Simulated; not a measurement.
# What SiS2 (model cell, started as fluorite) distorts into

Wanted: the energy along a soft mode of SiS2 (model cell, started as fluorite) and the structure at the end.

Calculated with an electronic-structure code; DFT PBEsol, scalar-relativistic, plane waves, PAW.

Most raw output is cut from this account.

The structure was built from a prototype and need not be the compound's stable phase.

## Step 1: Set-up

It takes space group Fm-3m (No. 225, cubic). Conventional cell: a = 5.840 Å, b = 5.840 Å, c = 5.840 Å, α = 90.00°, β = 90.00°, γ = 90.00°. Nearest to Si lie 8 S at 2.53 Å. S has 4 Si at 2.53 Å nearest. Farther neighbours and most contacts between anions are not listed.

## Step 2: Phonons on a q mesh

The cell comes from relaxations at this level that are not shown. Stability and thermal properties need the whole zone. Linear response on a 4×4×4 q mesh gives force constants as far as a supercell of that size would.

Input file input.yaml:

```yaml
crystal:
  lattice:
    - [0.0, 2.9201004363, 2.9201004363]
    - [2.9201004363, 0.0, 2.9201004363]
    - [2.9201004363, 2.9201004363, 0.0]
  atoms:
    - { symbol: Si, position: [0.0, 0.0, 0.0] }
    - { symbol: S, position: [0.25, 0.25, 0.25] }
    - { symbol: S, position: [0.75, 0.75, 0.75] }
kpoints:
  mp_grid: { grid: [12, 12, 12] }
hamiltonian:
  xc: pbesol
scf:
  occupations: { method: methfessel_paxton, width: 0.15 }
output:
  eigenvalues: true
phonons:
  method: dfpt
  qmesh: [4, 4, 4]
  temperatures: { t_max: 1000, t_step: 50 }
  qpath:
    path:
      - [[0.0, 0.0, 0.0], [0.5, 0.0, 0.5], [0.625, 0.25, 0.625]]
      - [[0.375, 0.375, 0.75], [0.0, 0.0, 0.0], [0.5, 0.5, 0.5], [0.5, 0.25, 0.75], [0.5, 0.0, 0.5]]
    npoints: 10
```

The run is started by

```console
$ dft run input.yaml --threads 4 --pin off --max-ram 7168MiB --backend cpu --events-out ev --progress --plain --runs-dir out
```

Wall time 76 s (4 threads of AMD EPYC 9R45, shared host); peak memory 2.4 GiB.

This step gave:

| Property | Result |
| --- | --- |
| volume per atom | 16.60 Å³ |
| gap on the k-mesh | 0 eV |
| sum-rule residual before enforcement | 2.74e-5 eV/Å² |
| lowest frequency on the path | -370.1 cm⁻¹ |
| point group | m-3m |
| highest frequency on the path or at a solved wavevector | 223.2 cm⁻¹ |
| highest optical mode at the zone centre (no LO-TO term) | 216.5 cm⁻¹ |
| lowest optical zone-centre mode | 100.5 cm⁻¹ |
| lowest mode on the q mesh (acoustic modes at Γ apart) | -370.1 cm⁻¹ |

Frequencies (cm⁻¹) solved at each irreducible wavevector; negative means imaginary. Frequencies by wavevector, by row:

```csv
q in reciprocal lattice units,star,mode 1,mode 2,mode 3,mode 4,mode 5,mode 6,mode 7,mode 8,mode 9
0 0 0,1,0,0,0,100.5,100.5,100.5,216.5,216.5,216.5
0 0 0.25,8,-129.8,-40.3,-40.3,-29.4,44.9,44.9,129.8,163.1,163.1
0 0 -0.5,4,-149.8,-12.3,-12.3,89.2,98.5,98.5,162.2,162.2,164.1
0 0.25 0.25,6,-96.3,-96.3,-95.6,11.1,11.1,76.8,111.4,209.4,209.4
0 0.25 -0.5,24,-261.6,-168.2,-123.8,-44.9,63.1,119.6,167.8,193.2,209.9
0 0.25 -0.25,12,-152.2,-99.7,-21.6,25,97.9,117.2,121,146.1,211.4
0 -0.5 -0.5,3,-370.1,-141.2,-141.2,-85.2,-85.2,110.3,200.2,200.2,223.2
0.25 -0.5 -0.25,6,-268.1,-177,-81.1,81.3,81.3,100.1,100.1,189.8,191.6
```

Interpolated from a 4×4×4 q mesh. The phonon branches at the labelled points (cm⁻¹):

```csv
point,branch 1,branch 2,branch 3,branch 4,branch 5,branch 6,branch 7,branch 8,branch 9
Γ,0,0,0,100,100,100,216,216,216
halfway,-96,-96,-96,11,11,77,111,209,209
X,-370,-141,-141,-85,-85,110,200,200,223
halfway,-352,-155,-138,-83,-70,116,191,193,217
U,-302,-158,-119,-72,36,116,165,181,212
jump to K,-302,-158,-119,-72,36,116,165,181,212
halfway,-100,-93,-83,45,99,103,130,143,182
Γ,0,0,0,100,100,100,216,216,216
halfway,-130,-40,-40,-29,45,45,130,163,163
L,-150,-12,-12,89,99,99,162,162,164
halfway,-212,-175,-43,64,80,110,127,185,212
W,-268,-177,-81,81,81,100,100,190,192
halfway,-333,-149,-141,-83,-50,114,184,188,210
X,-370,-141,-141,-85,-85,110,200,200,223
```

Symmetry leaves 8 wavevectors to solve. The lowest mode among them, the acoustic zeros apart, lies at q = (0, -0.5, -0.5) and is imaginary, 370.1i cm⁻¹, so the energy falls along it.

## Step 3: The mode frozen in, largest atomic shift 0 Å

The mode followed lies at q = (0.25, -0.5, -0.25) with frequency 268.1i cm⁻¹, one of the unstable modes though not the softest. At small amplitude the distorted cell has space group no. 142 by a symmetry search on the positions. The undistorted cell that holds it gives the zero of energy on the same k mesh.

System of this step: SiS2 (model cell, started as fluorite). Symmetry: Fm-3m, No. 225, cubic system. Conventional cell: a = 5.840 Å, b = 5.840 Å, c = 5.840 Å, α = 90.00°, β = 90.00°, γ = 90.00°. Si has 8 S at 2.53 Å nearest. Nearest to S lie 4 Si at 2.53 Å. Farther neighbours and most contacts between anions are not listed.

Input file input.yaml:

```yaml
crystal:
  lattice:
    - [0.0, 0.0, -5.8402008726]
    - [5.8402008726, 0.0, 0.0]
    - [2.9201004363, -5.8402008726, -2.9201004363]
  atoms:
    - { symbol: Si, position: [0.75, 0.25, 0.5] }
    - { symbol: Si, position: [0.25, 0.75, 0.5] }
    - { symbol: Si, position: [0.5, 0.5, 0.0] }
    - { symbol: Si, position: [0.0, 0.0, 0.0] }
    - { symbol: S, position: [0.625, 0.625, 0.25] }
    - { symbol: S, position: [0.125, 0.125, 0.25] }
    - { symbol: S, position: [0.375, 0.875, 0.75] }
    - { symbol: S, position: [0.875, 0.375, 0.75] }
    - { symbol: S, position: [0.375, 0.375, 0.75] }
    - { symbol: S, position: [0.875, 0.875, 0.75] }
    - { symbol: S, position: [0.125, 0.625, 0.25] }
    - { symbol: S, position: [0.625, 0.125, 0.25] }
kpoints:
  mp_grid: { grid: [6, 6, 6] }
hamiltonian:
  xc: pbesol
scf:
  occupations: { method: methfessel_paxton, width: 0.15 }
output:
  forces: true
  stress: true
  eigenvalues: true
```

It took 1.3 s on 4 threads; peak memory 0.71 GiB; 4.7 s of CPU time.

Numbers from this step:

```yaml
pressure: -0.2413 GPa
energy_from_the_undistorted_cell: 0 meV/atom
```

The run ends at a pressure of -0.24 GPa.

## Step 4: The mode frozen in, largest atomic shift 0.6 Å

The atoms are moved along the unstable eigenvector, the largest shift by 0.6 Å, with the cell fixed.

Input file input.yaml:

```yaml
crystal:
  lattice:
    - [0.0, 0.0, -5.8402008726]
    - [5.8402008726, 0.0, 0.0]
    - [2.9201004363, -5.8402008726, -2.9201004363]
  atoms:
    - { symbol: Si, position: [0.75, 0.25, 0.5] }
    - { symbol: Si, position: [0.25, 0.75, 0.5] }
    - { symbol: Si, position: [0.5, 0.5, 0.0] }
    - { symbol: Si, position: [0.0, 0.0, 0.0] }
    - { symbol: S, position: [0.625, 0.7277361923, 0.25] }
    - { symbol: S, position: [0.125, 0.0222638077, 0.25] }
    - { symbol: S, position: [0.2722638077, 0.875, 0.75] }
    - { symbol: S, position: [0.9777361923, 0.375, 0.75] }
    - { symbol: S, position: [0.4777361923, 0.375, 0.75] }
    - { symbol: S, position: [0.7722638077, 0.875, 0.75] }
    - { symbol: S, position: [0.125, 0.5222638077, 0.25] }
    - { symbol: S, position: [0.625, 0.2277361923, 0.25] }
kpoints:
  mp_grid: { grid: [6, 6, 6] }
hamiltonian:
  xc: pbesol
scf:
  occupations: { method: methfessel_paxton, width: 0.15 }
output:
  forces: true
  stress: true
  eigenvalues: true
```

The job ended after 1.6 s (4 threads; peak memory 0.72 GiB).

This step gave:

```
pressure                         : 4.538 GPa
energy from the undistorted cell : -238.4 meV/atom
```

The energy, extrapolated to zero smearing, is -238.35 meV/atom against the undistorted cell.

The run ends at a pressure of 4.54 GPa, with forces up to 0.20 eV/Å.

## Step 5: Energy along the mode, all amplitudes (two of the runs are shown above)

An imaginary frequency means negative curvature, so the energy should fall and then rise again as anharmonic terms take over.

This step gave:

```yaml
depth_at_the_lowest_point_sampled: 238.4 meV/atom
largest_atomic_shift_at_that_point: 0.6 Å
```

The energy from the parent by largest atomic shift:

```csv
largest atomic shift (Å),energy from the parent (meV/atom)
0.000,0
0.040,-5.11
0.080,-19.0
0.140,-52.9
0.220,-108
0.320,-175
0.450,-229
0.600,-238
```

Displacement at unit largest shift by atom:

```csv
atom,x (Å),y (Å),z (Å),size
Si1,0.00,0.00,0.00,0.00
Si2,0.00,0.00,0.00,0.00
Si3,0.00,0.00,0.00,0.00
Si4,0.00,0.00,0.00,0.00
S5,1.00,0.00,0.00,1.00
S6,-1.00,0.00,0.00,1.00
S7,0.00,0.00,1.00,1.00
S8,0.00,0.00,-1.00,1.00
S9,0.00,0.00,-1.00,1.00
S10,0.00,0.00,1.00,1.00
S11,-1.00,0.00,0.00,1.00
S12,1.00,0.00,0.00,1.00
```

The lowest of the steps tried is the last one, at 0.6 Å, 238 meV/atom below the parent; the bottom of the well need not coincide with a step.

## Step 6: Relaxation from the frozen mode

Starting from the lowest point found, all atoms and the cell are let go, so that strain and other modes of the same symmetry can join in.

input.yaml: that of step 4 with these lines changed.

```diff
@@ -28 +28,6 @@
   eigenvalues: true
+relax:
+  adjacent_minimum: "off"
+  f_tol: 0.002
+  max_steps: 120
+  cell: { stress_tol: 0.03 }
```

The job ended after 19 s (4 threads; peak memory 0.83 GiB).

Relaxation path:

```csv
step,energy less that of the first step (eV),largest force component (eV/Å),pressure (GPa),volume (Å³)
1,0.0000,0.2024,4.54,199.20
2,-0.3650,0.0129,0.90,209.52
3,-0.4072,0.1217,-0.15,214.36
4,-0.4324,0.1148,-0.99,218.15
5,-0.4904,0.0653,-2.42,227.92
6,-0.5721,0.0058,-0.93,228.80
7,-0.5871,0.0359,-0.07,225.22
8,-0.5899,0.0039,-0.04,224.41
9,-0.5899,0.0008,0.00,224.28
10*,-0.6069,0.0006,0.10,224.28
11,-0.6075,0.0008,0.01,224.89
12*,-0.6076,0.0008,0.01,224.89
```

Relaxation steps marked * repeat the geometry before them on a plane-wave basis chosen anew for their cell, so energy and pressure can jump there.

Forces are held to the 16 operations that the run works with; a distortion that breaks them can't arise in this run.

```csv
"conventional cell, symmetrised",before,after,change
a (Å),5.840,6.512,+11.5 %
b (Å),5.840,6.512,+11.5 %
c (Å),11.680,10.607,-9.2 %
volume (Å³/atom),16.60,18.74,+12.9 %
```

The atoms that moved most (Å, as changes of fractional coordinates times the final cell):

```csv
atom,dx,dy,dz,length
S5,0.307,0.000,0.000,0.307
S6,-0.307,0.000,0.000,0.307
S12,0.307,0.000,0.000,0.307
S7,0.000,0.000,0.307,0.307
S10,0.000,0.000,0.307,0.307
S11,-0.307,0.000,0.000,0.307
S8,0.000,0.000,-0.307,0.307
S9,0.000,0.000,-0.307,0.307
```

Final coordinates:

```xyz
12
Lattice="0.0000 0.0000 -6.5118 6.5118 0.0000 0.0000 3.2559 -5.3035 -3.2559" Properties=species:S:1:pos:R:3 pbc="T T T"
Si    3.2559   -2.6517   -6.5118
Si    6.5118   -2.6517   -3.2559
Si    3.2559    0.0000   -3.2559
Si    0.0000    0.0000    0.0000
S     5.8599   -1.3259   -4.8838
S     0.6519   -1.3259   -1.6279
S     8.1397   -3.9776   -3.9078
S     4.8838   -3.9776   -9.1158
S     4.8838   -3.9776   -5.8599
S     8.1397   -3.9776   -7.1637
S     3.9078   -1.3259   -1.6279
S     2.6040   -1.3259   -4.8838
```

This step gave:

* pressure: 0.01140 GPa
* volume per atom: 18.74 Å³

The distorted start has space group I4_1/acd; the relaxation ends in I4_1/acd.

## Step 7: The phases reached

The phases reached along the modes that were followed are set side by side.

Energies are those of the first relaxation, on the mesh of the frozen mode; space group, volume and gap are those of the last relaxation. Phases, by row:

```csv
mode frozen in,space group,energy from parent (meV/atom),volume (Å³/atom),gap on mesh (eV),lowest zone-centre optical mode (cm⁻¹),largest shift (Å)
parent,Fm-3m,0,16.6,0,–,–
"q = (0, -0.5, -0.5), 370i cm⁻¹",P4_2/nmc,-890.5,21.28,1.481,30.6,1.493
"q = (0.25, -0.5, -0.25), 268i cm⁻¹",I4_1/acd,-289,18.74,0,–,0.976
```

## Step 8: Results

| Property | Result |
| --- | --- |
| unstable mode of the parent | q = (0.25, -0.5, -0.25), 268i cm⁻¹ |
| depth at the lowest point sampled | 238 meV/atom |
| largest atomic shift at that point | 0.6 Å |
| space group reached (within 0.01 Å) | I4_1/acd |
| energy gained over the parent (first relaxation, on the mesh of the frozen mode) | 289 meV/atom |
| volume per atom, phase reached | 18.7 Å³ |

Along this mode the structure falls into I4_1/acd, 289 meV/atom below the parent. At the parent's cell the well is 238.4 meV/atom deep on the steps tried, with its lowest point at a shift of 0.6 Å. That is the last step tried, so the steps alone don't bracket the bottom of the well. Relaxing atoms and cell changes the gain by +50.64 meV/atom against the lowest step (energies at zero smearing). The modes of the phase reached were not computed on this path. Of the 2 patterns followed to their end from this parent, this one ends 601 meV/atom above the lowest, P4_2/nmc. Each path keeps the symmetry of its pattern, so a lower phase may lie along a pattern not tried. With no gap, or one that is small against the smearing, the frequencies hang on the k mesh and the smearing, most of all near Kohn anomalies. The volume moved by more than a tenth on the k mesh of the start, so the energy gain is rough. The starting cell was built on a prototype and not taken from a measurement, so the phase need not exist.

[Logs are printed without paths, hosts, clocks, repeated set-up lines and the standing remarks that a program may print on its own settings, such as how far it seeks lower states.]

[Hosts, paths, dates, database ids (printed as entryN), source tags and the programs' standing remarks are cut or masked in the printed files.]
